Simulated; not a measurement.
# Stack of 1T-MnCl2 under 1T-ZrS2, unshifted in a perpendicular field, part 2 of 3

Aim: how the stack of 1T-MnCl2 under 1T-ZrS2, unshifted screens a field along its normal, and what the field does to its bands. A positive field points along +c.

Plane-wave DFT, PBE-D3(BJ), built-in PAW (the session's first sound run).

So far. Step 2 (Relaxing the slab): The lattice constant a goes from 3.700 to 3.649 Å.

## Step 3: Atoms held, field 0

A sawtooth potential applies the field, turning back in the middle of the vacuum. With the dipole correction the typed value is the field outside the slab. The induced dipole is small, so the SCF threshold is tight.

The cell differs from the one that the last finished run ended in (c 40.119 → 26.670 Å).

The input, input.yaml:

```yaml
crystal:
  lattice:
    - [3.6491990364, 0.0, 0.0]
    - [-1.8245995182, 3.160299069, 0.0]
    - [0.0, 0.0, 26.6704307057]
  atoms:
    - { symbol: Cl, position: [0.6666666667, 0.3333333333, 0.3374523681], spin: 0.12 }
    - { symbol: Mn, position: [0.0, 0.0, 0.390097096], spin: 4.36 }
    - { symbol: Cl, position: [0.3333333333, 0.6666666667, 0.4423261998], spin: 0.12 }
    - { symbol: S, position: [0.6666666667, 0.3333333333, 0.5533361075] }
    - { symbol: Zr, position: [0.0, 0.0, 0.6078768557] }
    - { symbol: S, position: [0.3333333333, 0.6666666667, 0.6625476319] }
magnetization:
  spin_polarized: true
kpoints:
  mp_grid: { grid: [18, 18, 1] }
  band_path:
    path: [[0, 0, 0], [0.5, 0, 0], [0.33333333, 0.33333333, 0], [0, 0, 0]]
    npoints: 16
hamiltonian:
  xc: pbe
  dispersion: d3bj
scf:
  occupations: { method: fermi_dirac, width: 0.05 }
  convergence: { dr2_threshold: 1.0e-10 }
efield:
  axis: 3
  dipole_correction: true
  ramp_position: 0.97
  ramp_width: 0.06
  amplitude: 0
output:
  dos: { projected: true, e_range: [-6, 5] }
  bader: true
  write_potential: true
  write_density: true
  volumetric_format: npy
  elf: true
```

On the command line:

```sh
$ dft run input.yaml --threads 4 --pin off --max-ram 6144MiB --backend cpu --events-out ev --progress --plain --runs-dir out
```

Numbers of over 12 decimals in the logs are rounded to 6 here.

The program printed:

```text
[...]
Crystal: 6 atoms, lattice volume = 307.578 Å³
Basis set: ecut = 420 eV, 5933 PW (Γ)
Bands: 35, of which v1, the nominal top of the filled ones, is band 27 counted from 1 (26 counted from 0)
Symmetry: 6 space group operations
k-points: 37 of 324 (time reversal used)
[...]
Starting moments: Σ|m| = 4.6 μB on 3 of 6 sites
[...]
SCF iter   1: F=—  HF=-12054.731270 eV  |F-HF|=—  |Δ(HF+E_count)|=         —  Δρ=1.89e-2 (↑1.89e-2 ↓1.45e-2)  dr2=3.96e0  dr2_m=2.94e-1  M=4.841 μB ∫|m|=4.842 μB  β_m=1.00  ethr=3.10e-3  p=0.000 e·Å  D=4.24e-9 V/Å  ΔV_dip=-0.00 eV  dr2_dipole=3.14e-1  V_vac-E_F(+/−)=6.04/6.04 eV  ⟨swp⟩=8.8  Hψ=12200  notcnv=0
[...]
efield: sawtooth ramp at fractional position 0.9700 (set: `efield.ramp_position`, or a place that a band, a saddle search or an elastic batch's reference lends), width 0.0600; the density the first Hamiltonian is built on has a dipole p = 0.000 e·Å; the dipole correction subtracts the counter field D = 4.24e-9 V/Å, which shifts the + side's vacuum level by -0.00 eV against the − side's; the planar-averaged density in the ramp window peaks in size at 5.8e-8 e/Å³
[...]
SCF iter   2: F=—  HF=-12054.733914 eV  |F-HF|=—  |Δ(HF+E_count)|=   2.64e-3  Δρ=8.27e-3 (↑8.27e-3 ↓7.99e-3)  dr2=1.21e0  dr2_m=2.10e-3  M=4.927 μB ∫|m|=4.930 μB  β_m=0.40  ethr=3.10e-3  p=0.017 e·Å  D=9.83e-3 V/Å  ΔV_dip=-0.26 eV  dr2_dipole=1.01e-1  V_vac-E_F(+/−)=5.62/5.88 eV  ⟨swp⟩=2.0  Hψ=4681  notcnv=0  defer=115
density mixer auto → msr1: a metal under ldos (density of states about μ 0.62 of a free-electron gas's, 34 screened modes)
SCF iter   3: F=—  HF=-12055.064400 eV  |F-HF|=—  |Δ(HF+E_count)|=   3.30e-1  Δρ=5.69e-3 (↑5.02e-3 ↓5.69e-3)  dr2=1.51e-1  dr2_m=4.60e-2  M=4.984 μB ∫|m|=4.986 μB  β_m=0.67  ethr=2.29e-3  p=0.032 e·Å  D=1.87e-2 V/Å  ΔV_dip=-0.50 eV  dr2_dipole=2.44e-2  V_vac-E_F(+/−)=5.39/5.89 eV  ⟨swp⟩=2.3  Hψ=4323  notcnv=0  defer=115
[...]
SCF iter  17: F=-12055.193862 eV  HF=-12055.193862 eV  |F-HF|=1.64e-11  |Δ(HF+E_count)|=  7.28e-12  Δρ=4.88e-8 (↑4.88e-8 ↓4.45e-8)  dr2=2.46e-11  dr2_m=4.66e-12  M=5.000 μB ∫|m|=5.000 μB  ethr=1.00e-12  p=-0.005 e·Å  D=-3.16e-3 V/Å  ΔV_dip=0.08 eV  dr2_dipole=2.54e-12  V_vac-E_F(+/−)=5.82/5.73 eV  ⟨swp⟩=10.1  Hψ=8014  notcnv=0
SCF 1 converged in 17 iterations: F = -12055.193862 eV  dr2 = 2.46e-11
[...]
NSCF: frozen V_eff on 49 k-points
efield: sawtooth ramp at fractional position 0.9700 (kept from the solve that this one continues, or follows in the run), width 0.0600; the density the first Hamiltonian is built on has a dipole p = -0.005 e·Å; the dipole correction subtracts the counter field D = -3.16e-3 V/Å, which shifts the + side's vacuum level by +0.08 eV against the − side's; the planar-averaged density in the ramp window peaks in size at 5.6e-8 e/Å³
SCF converged after 17 iterations
Magnetization: 5.0000 μB (29.0000 up, 24.0000 down)
Absolute magnetization: 5.0004 μB (∫|ρ↑−ρ↓|, with the PAW one-centre terms)
[...]
Per-site moments (μB) at R_I (Å): [(0.120174, 1.044388), (4.360086, 1.041859), (0.119653, 1.041859), (0.000588815, 1.056098), (0.00163307, 1.056098), (0.000485164, 1.056912)]
Free energy (F): -12055.193862 eV
[...]
Internal energy: -12055.193859 eV  (E = F + TS)
E sigma→0 (E₀):  -12055.193860 eV
Entropy (-TS):   -0.000003 eV (-0.001 meV/atom)
Fermi energy:    -0.327099 eV
Dipole field:    D = -0.003155 V/Å  (p = -0.005363 e·Å, saw-weighted, corrected)
Work function:   Φ+ = 5.8167 eV   Φ− = 5.7326 eV
Levels:          The Fermi level and band energies are counted from a zero that moves with the ramp; work functions are not
[...]
--- Band table (eV; the first three rows and the last of 74) ---
  k-point 0 ↑: bands = [... 23 lower, -2.5283, -1.6690, -0.9516, -0.9516, -0.8530, -0.8530, 0.7542, 0.7542, ... 4 higher]
  k-point 1 ↑: bands = [... 23 lower, -2.4697, -1.6031, -1.1709, -1.0464, -0.9202, -0.8718, 0.7995, 0.8745, ... 4 higher]
  k-point 2 ↑: bands = [... 23 lower, -2.3732, -1.7076, -1.4725, -1.2695, -1.0490, -0.9107, 0.8235, 1.1586, ... 4 higher]
  k-point 36 ↓: bands = [... 23 lower, -2.5149, 1.4380, 1.5143, 1.6194, 1.6202, 2.1732, 2.2346, 2.3362, ... 4 higher]
--- Bader charges: 6 sites ---
  site symbol  charge [e]  shift [e]    m [muB]
     0     Cl     -0.6712     0.0008     0.2204
     1     Mn      1.3421     0.0015     4.5552
     2     Cl     -0.6714     0.0008     0.2178
     3      S     -1.0376     0.0006     0.0032
     4     Zr      2.0775     0.0012     0.0023
     5      S     -1.0394     0.0006     0.0011
  estimated error of the sums over rays = 7.5e-4 e
```

The job ended after 57 s (4 threads of Arm Neoverse V2, shared host; peak memory 1.2 GiB).

The column dr2 measures how far the density is from self-consistency, as an energy; F and HF (Harris–Foulkes) agree once it is small.

This step gave:

| Quantity | Value |
| --- | --- |
| dipole along the normal | -0.005363 e·Å |
| gap along the path | 1.030 eV |
| step between the vacuum levels | 0.08414 eV |
| ionisation energy, upper face | 6.343 eV |
| electron affinity, upper face | 5.312 eV |
| ionisation energy, lower face | 6.258 eV |
| gap, the smaller of path and mesh | 1.030 eV |

Running mean over a fixed 2.5 Å (it still follows the layers) of the planar mean; the ramp of the sawtooth is left out. Electron's electrostatic potential energy less the Fermi level against z:

z (Å), electron's electrostatic potential energy less the Fermi level (eV) and a bar from the least value:
```
      3.5       5.73 ##############################
      4.0       5.73 ##############################
      4.5       5.73 ##############################
      5.0       5.73 ##############################
      5.5       5.73 ##############################
      6.0       5.72 ##############################
      6.5       5.66 ##############################
      7.0       5.34 #############################
      7.5       3.96 ##########################
      8.0       1.72 ######################
      8.5      -0.33 #################
      9.0      -2.66 #############
      9.5      -5.08 ########
     10.0      -5.88 ######
     10.5      -5.88 ######
     11.0      -5.82 ######
     11.5      -4.28 #########
     12.0      -1.75 ##############
     12.5       0.20 ##################
     13.0       1.61 #####################
     13.5       1.76 ######################
     14.0       0.30 ###################
     14.5      -2.09 ##############
     15.0      -5.54 #######
     15.5      -8.22 #
     16.0      -8.82 
     16.5      -8.77 
     17.0      -7.95 ##
     17.5      -4.96 ########
     18.0      -1.57 ###############
     18.5       0.90 ####################
     19.0       3.20 #########################
     19.5       4.98 ############################
     20.0       5.65 ##############################
     20.5       5.78 ##############################
     21.0       5.81 ##############################
     21.5       5.82 ##############################
     22.0       5.82 ##############################
     22.5       5.82 ##############################
     23.0       5.82 ##############################
     23.5       5.82 ##############################
```

The density of states has structure finer than the step of the table below, so its rows give means over 0.2 eV, whole bins alone (the curve runs from -6 to 2.49 eV). Peaks (eV: height): total -5.17: 44.9, -4.43: 14.5, -3.63: 13.1, -3.08: 11.8, -2.97: 11.9, -2.50: 11.2, 2.08: 13.0; up -5.17: 43.5, -4.54: 9.29, -4.43: 12.7, -3.66: 7.79, -2.50: 8.91, -2.17: 8.32, -0.73: 8.11; down -3.90: 7.78, -3.52: 9.74, -3.08: 8.60, -2.72: 6.48, -2.64: 7.56, 1.50: 6.57, 2.08: 12.2.

The density of states by energy, zero at the Fermi level of the run, which the smearing sets inside the gap; means over each step; values in states/eV a cell:

```tsv
energy (eV)	total	up	down
-5.8	0.960	0.960	0
-5.6	1.83	1.73	0.100
-5.4	2.71	1.78	0.930
-5.2	8.01	6.50	1.51
-5.0	3.57	1.07	2.51
-4.8	4.57	1.43	3.14
-4.6	5.23	3.50	1.73
-4.4	5.58	3.94	1.64
-4.2	6.38	4.12	2.26
-4.0	4.76	2.43	2.33
-3.8	9.16	3.70	5.46
-3.6	11.5	5.21	6.32
-3.4	6.55	2.45	4.09
-3.2	6.44	1.87	4.57
-3.0	8.96	4.44	4.52
-2.8	8.37	3.73	4.64
-2.6	7.78	4.12	3.66
-2.4	5.70	4.50	1.21
-2.2	6.50	5.79	0.705
-2.0	5.66	4.60	1.06
-1.8	4.03	2.01	2.01
-1.6	3.99	1.98	2.01
-1.4	2.17	1.10	1.06
-1.2	2.86	1.75	1.10
-1.0	2.03	0.801	1.23
-0.8	6.45	6.26	0.194
-0.6	2.94	2.90	0.0428
-0.4	0	0	0
-0.2	0	0	0
0.0	0	0	0
0.2	0	0	0
0.4	0.00656	0.00374	0.00283
0.6	1.02	0.511	0.513
0.8	1.39	0.692	0.697
1.0	1.70	0.852	0.853
1.2	3.98	1.48	2.51
1.4	4.49	1.07	3.42
1.6	4.06	0.786	3.27
1.8	3.85	0.622	3.23
2.0	7.55	0.693	6.86
2.2	2.51	0.977	1.54
```

Projected DOS per atom over height of the atomic layer and energy from the Fermi level. Layers: Cl Mn Cl S Zr S from below.

Values in states/eV, 22 rows by 6 columns, each cell a mean:
```
0.11 1.34 0.11 0.27 1.70 0.28
0.06 4.14 0.06 0.17 1.01 0.18
0.04 2.25 0.04 0.16 1.38 0.17
0.02 0.82 0.02 0.22 1.88 0.22
0.00 0.00 0.00 0.16 1.02 0.16
0.00 0.00 0.00 0.02 0.16 0.02
0.00 0.00 0.00 0.00 0.00 0.00
0.03 0.05 0.02 0.00 0.00 0.00
1.02 2.54 1.06 0.27 0.04 0.27
0.10 0.22 0.07 1.04 0.12 1.09
0.02 0.03 0.02 1.45 0.31 1.50
0.26 1.69 0.26 1.22 0.32 1.27
0.30 3.99 0.31 0.66 0.33 0.72
0.99 0.92 1.01 1.83 1.16 1.78
1.45 0.33 1.32 1.54 1.54 1.51
2.63 0.76 2.45 1.15 0.79 1.27
1.78 0.48 1.50 1.18 1.01 1.34
1.53 1.05 1.31 0.82 0.70 0.70
1.42 1.00 1.64 0.52 0.44 0.34
1.76 0.73 2.06 0.15 0.09 0.05
0.78 0.47 0.93 0.02 0.01 0.00
0.35 0.27 0.41 0.00 0.00 0.00
```
Columns: height of the atomic layer (Å) from 9 to 17.7 (not evenly spaced); rows upwards: energy from the Fermi level (eV) from -5.96 to 2.5.

Projected DOS per atom, spin up over height of the atomic layer and energy from the Fermi level. Layers: Cl Mn Cl S Zr S from below.

Ten even steps from '0' (0.00 states/eV) to '9' (3.99 states/eV), each cell a mean:
```
000020
000010
000010
000020
000010
000000
000000
000000
262000
000101
000101
040101
090000
020212
000111
101111
101111
222000
121000
212000
101000
001000
```
Columns: height of the atomic layer (Å) from 9 to 17.7 (not evenly spaced); rows upwards: energy from the Fermi level (eV) from -5.96 to 2.5.

Projected DOS per atom, spin down over height of the atomic layer and energy from the Fermi level. Layers: Cl Mn Cl S Zr S from below.

Values in states/eV, 22 rows by 6 columns, each cell a mean:
```
0.11 1.34 0.11 0.13 0.83 0.13
0.06 4.13 0.06 0.09 0.51 0.09
0.04 2.25 0.04 0.08 0.69 0.08
0.02 0.82 0.02 0.11 0.94 0.11
0.00 0.00 0.00 0.08 0.51 0.08
0.00 0.00 0.00 0.01 0.08 0.01
0.00 0.00 0.00 0.00 0.00 0.00
0.00 0.00 0.00 0.00 0.00 0.00
0.00 0.00 0.00 0.08 0.01 0.08
0.00 0.00 0.02 0.58 0.06 0.60
0.00 0.00 0.01 0.73 0.15 0.76
0.00 0.00 0.01 0.59 0.15 0.61
0.02 0.00 0.03 0.37 0.18 0.37
0.74 0.04 0.77 0.94 0.61 0.91
1.09 0.16 0.97 0.75 0.74 0.74
1.88 0.39 1.71 0.50 0.38 0.63
1.03 0.15 0.87 0.61 0.51 0.70
0.38 0.07 0.37 0.43 0.34 0.31
0.73 0.09 0.86 0.26 0.23 0.19
0.85 0.27 1.01 0.08 0.05 0.02
0.26 0.13 0.33 0.01 0.00 0.00
0.00 0.00 0.00 0.00 0.00 0.00
```
Columns: height of the atomic layer (Å) from 9 to 17.7 (not evenly spaced); rows upwards: energy from the Fermi level (eV) from -5.96 to 2.5.

Deep bands are left out, so band numbers here count from the lowest band kept and differ from the log's. Electronic bands along the path, in eV, zero at the Fermi level of the run, which the smearing sets inside the gap; # counts the bands kept:

```tsv
point	up #14	up #16	up #17	up #18	down #11	down #12	down #13	down #14
Γ	-0.62	-0.53	-0.53	1.08	-0.61	-0.61	1.08	1.08
halfway	-1.46	-0.88	-0.66	0.89	-1.46	-1.07	0.89	1.34
M	-1.77	-0.67	-0.61	0.50	-1.75	-1.54	0.51	1.14
halfway	-2.14	-0.81	-0.73	1.22	-2.41	-1.84	1.22	1.45
K	-2.11	-0.87	-0.83	1.83	-2.43	-2.19	1.77	1.84
halfway	-2.03	-0.88	-0.79	1.50	-2.15	-1.11	1.49	1.62
Γ	-0.62	-0.53	-0.53	1.08	-0.61	-0.61	1.08	1.08
```

Spin density in the ca plane at fractional y = 0.000, with atoms of Mn and Zr within 0.2 Å of it.

Ten even steps from '0' (0.0 e/Å³) to '9' (7.5 e/Å³), each cell a mean:
```
00000000000000000000000364000000000000000000
00000000000000000000000010000000000000000000
00000000000000000000000000000000000000000000
00000000000000000000000000000000000000000000
00000000000000000000000000000000000000000000
00000000000000000000000000000000000000000000
00000000000000000000000000000000000000000000
00000000000000000000000000000000000000000000
00000000000000000000000132000000000000000000
00000000000000000000000496100000000000000000
```
Columns run along c (16.0 Å, from fractional 0.06 to 0.66 of the cell), rows up along a (3.6 Å). Atoms in or near the plane, at fractional coordinates: Mn at (0.39, 0.00), Zr at (0.61, 0.00).

Valence density in the ca plane at fractional y = 0.000, with atoms of Mn and Zr within 0.2 Å of it. It is the smooth field of the valence electrons, not physical close to the nuclei.

Values in e/Å³, 6 rows by 16 columns, each cell a mean:
```
 0  0  0  0  1  8  0  0  0  0  2  3  0  0  0  0
 0  0  0  0  0  0  0  0  0  0  0  1  0  0  0  0
 0  0  0  0  0  0  0  0  0  0  0  0  0  0  0  0
 0  0  0  0  0  0  0  0  0  0  0  0  0  0  0  0
 0  0  0  0  0  1  0  0  0  0  1  1  0  0  0  0
 0  0  0  0  2 14  0  0  0  0  2  3  0  0  0  0
```
Columns run along c (16.0 Å, from fractional 0.20 to 0.80 of the cell), rows up along a (3.6 Å). Atoms in or near the plane, at fractional coordinates: Mn at (0.39, 0.00), Zr at (0.61, 0.00).

Electrostatic potential energy in the ca plane at fractional y = 0.000, with atoms of Mn and Zr within 0.2 Å of it. With pseudopotentials it is smooth inside the atoms' cores, unlike the true potential.

Ten even steps from '0' (-53 eV) to '9' (5 eV), each cell a mean:
```
99999999999851003799999999974000168999999999
99999999999974336899999999986311578999999999
99999999999988778999999999988766789999999999
99999999999999999999999999988888888999999999
99999999998899999989999999889999988899999999
99999999999999999999999999889989988999999999
99999999999998888999999999998877889999999999
99999999999986567899999999987544689999999999
99999999999862014899999999985100278999999999
99999999999850002799999999973000168999999999
```
Columns run along c (16.0 Å, from fractional 0.20 to 0.80 of the cell; values clipped at the 3rd and 97th percentile), rows up along a (3.6 Å). Atoms in or near the plane, at fractional coordinates: Mn at (0.39, 0.00), Zr at (0.61, 0.00).

The gap is 1.03 eV, with the valence edge 6.34 eV and the conduction edge 5.31 eV under the upper vacuum level.

## Step 4: Atoms held, field 0.1 V/Å

Changes to input.yaml since step 3:

```diff
@@ -30,6 +30,4 @@
   ramp_width: 0.06
-  amplitude: 0
+  amplitude: 0.1
 output:
-  dos: { projected: true, e_range: [-6, 5] }
-  bader: true
   write_potential: true
@@ -37,2 +35 @@
   volumetric_format: npy
-  elf: true
```

The program printed:

```text
[...]
Crystal: 6 atoms, lattice volume = 307.578 Å³
Basis set: ecut = 420 eV, 5933 PW (Γ)
Bands: 35, of which v1, the nominal top of the filled ones, is band 27 counted from 1 (26 counted from 0)
Symmetry: 6 space group operations
k-points: 37 of 324 (time reversal used)
[...]
Starting moments: Σ|m| = 4.6 μB on 3 of 6 sites
[...]
k-point 1 ↑: bands = [... 23 lower, -2.5304, -1.5327, -1.0949, -0.9852, -0.9784, -0.9170, 0.8789, 0.9539, ... 4 higher]
  k-point 2 ↑: bands = [... 23 lower, -2.4332, -1.6290, -1.4153, -1.1923, -1.0947, -0.9719, 0.9030, 1.2381, ... 4 higher]
  k-point 36 ↓: bands = [... 23 lower, -2.4355, 1.3785, 1.5557, 1.5581, 1.5898, 2.1893, 2.2368, 2.3496, ... 4 higher]
[key lines of the parts left out:]
SCF converged after 17 iterations
Magnetization: 5.0000 μB (29.0000 up, 24.0000 down)
Free energy (F): -12055.196117 eV
Fermi energy:    -0.305204 eV
Dipole field:    D = 0.029691 V/Å  (p = 0.050468 e·Å, saw-weighted, corrected)
```

Wall time 48 s (4 threads); peak memory 1.2 GiB.

The dipole is 0.0505 e·Å, 0.0558 e·Å from its value without field, and the gap 1.105 eV.

## Step 5: Atoms held, field -0.1 V/Å

Changes to input.yaml since step 4:

```diff
@@ -30,3 +30,3 @@
   ramp_width: 0.06
-  amplitude: 0.1
+  amplitude: -0.1
 output:
```

The program printed:

```text
[...]
Crystal: 6 atoms, lattice volume = 307.578 Å³
Basis set: ecut = 420 eV, 5933 PW (Γ)
Bands: 35, of which v1, the nominal top of the filled ones, is band 27 counted from 1 (26 counted from 0)
Symmetry: 6 space group operations
k-points: 37 of 324 (time reversal used)
[...]
Starting moments: Σ|m| = 4.6 μB on 3 of 6 sites
[...]
k-point 1 ↑: bands = [... 23 lower, -2.4103, -1.6726, -1.2494, -1.1232, -0.8598, -0.8120, 0.7201, 0.7952, ... 4 higher]
  k-point 2 ↑: bands = [... 23 lower, -2.3147, -1.7863, -1.5361, -1.3480, -0.9962, -0.8491, 0.7441, 1.0793, ... 4 higher]
  k-point 36 ↓: bands = [... 23 lower, -2.5940, 1.4247, 1.5104, 1.6809, 1.6817, 2.1228, 2.1660, 2.3881, ... 4 higher]
[key lines of the parts left out:]
SCF converged after 17 iterations
Magnetization: 5.0000 μB (29.0000 up, 24.0000 down)
Free energy (F): -12055.197193 eV
Fermi energy:    -0.337464 eV
Dipole field:    D = -0.036060 V/Å  (p = -0.061294 e·Å, saw-weighted, corrected)
```

Wall time 49 s (4 threads); peak memory 1.2 GiB; 3.2 min of CPU time.

The dipole is -0.0613 e·Å, -0.0559 e·Å from its value without field, and the gap 0.895 eV.

## Step 6: Atoms held, field 0.2 V/Å

Changes to input.yaml since step 5:

```diff
@@ -30,3 +30,3 @@
   ramp_width: 0.06
-  amplitude: -0.1
+  amplitude: 0.2
 output:
```

The program printed:

```text
[...]
Crystal: 6 atoms, lattice volume = 307.578 Å³
Basis set: ecut = 420 eV, 5933 PW (Γ)
Bands: 35, of which v1, the nominal top of the filled ones, is band 27 counted from 1 (26 counted from 0)
Symmetry: 6 space group operations
k-points: 37 of 324 (time reversal used)
[...]
Starting moments: Σ|m| = 4.6 μB on 3 of 6 sites
[...]
k-point 1 ↑: bands = [... 23 lower, -2.5919, -1.4625, -1.0607, -1.0142, -0.9945, -0.8727, 0.9582, 1.0332, ... 4 higher]
  k-point 2 ↑: bands = [... 23 lower, -2.4942, -1.5510, -1.3751, -1.1230, -1.1229, -1.0259, 0.9823, 1.3174, ... 4 higher]
  k-point 36 ↓: bands = [... 23 lower, -2.3561, 1.3152, 1.4911, 1.4948, 1.6681, 2.1647, 2.1805, 2.4206, ... 4 higher]
[key lines of the parts left out:]
SCF converged after 16 iterations
Magnetization: 5.0000 μB (29.0000 up, 24.0000 down)
Free energy (F): -12055.203952 eV
Fermi energy:    -0.246985 eV
Dipole field:    D = 0.062500 V/Å  (p = 0.106237 e·Å, saw-weighted, corrected)
```

It took 49 s on 4 threads; peak memory 1.2 GiB.

The dipole is 0.106 e·Å, 0.112 e·Å from its value without field, and the gap 1.113 eV.

## Step 7: Single point, field -0.2 V/Å

Changes to input.yaml since step 6:

```diff
@@ -30,3 +30,3 @@
   ramp_width: 0.06
-  amplitude: 0.2
+  amplitude: -0.2
 output:
```

The program printed:

```text
[...]
Crystal: 6 atoms, lattice volume = 307.578 Å³
Basis set: ecut = 420 eV, 5933 PW (Γ)
Bands: 35, of which v1, the nominal top of the filled ones, is band 27 counted from 1 (26 counted from 0)
Symmetry: 6 space group operations
k-points: 37 of 324 (time reversal used)
[...]
Starting moments: Σ|m| = 4.6 μB on 3 of 6 sites
[...]
k-point 1 ↑: bands = [... 23 lower, -2.3529, -1.7399, -1.3280, -1.2012, -0.7998, -0.7518, 0.6414, 0.7164, ... 4 higher]
  k-point 2 ↑: bands = [... 23 lower, -2.2585, -1.8645, -1.6011, -1.4265, -0.9411, -0.7884, 0.6652, 1.0005, ... 4 higher]
  k-point 36 ↓: bands = [... 23 lower, -2.6724, 1.3493, 1.5675, 1.7394, 1.7422, 2.0582, 2.0898, 2.4468, ... 4 higher]
[key lines of the parts left out:]
SCF converged after 17 iterations
Magnetization: 5.0000 μB (29.0000 up, 24.0000 down)
Free energy (F): -12055.206125 eV
Fermi energy:    -0.346826 eV
Dipole field:    D = -0.069059 V/Å  (p = -0.117385 e·Å, saw-weighted, corrected)
```

It took 49 s on 4 threads; peak memory 1.2 GiB.

The dipole is -0.117 e·Å, -0.112 e·Å from its value without field, and the gap 0.757 eV.

(Part 2 of 3 ends here.)

[Logs are printed without paths, hosts, clocks, repeated set-up lines and the standing remarks that a program may print on its own settings, such as how far it seeks lower states.]

[Hosts, paths, dates, database ids (printed as entryN), source tags and the programs' standing remarks are cut or masked in the printed files.]

[Maps of the electrostatic potential energy from the program leave out the sawtooth potential of an applied field or a dipole correction, so their vacuum need not be flat; planar profiles and work functions include it.]
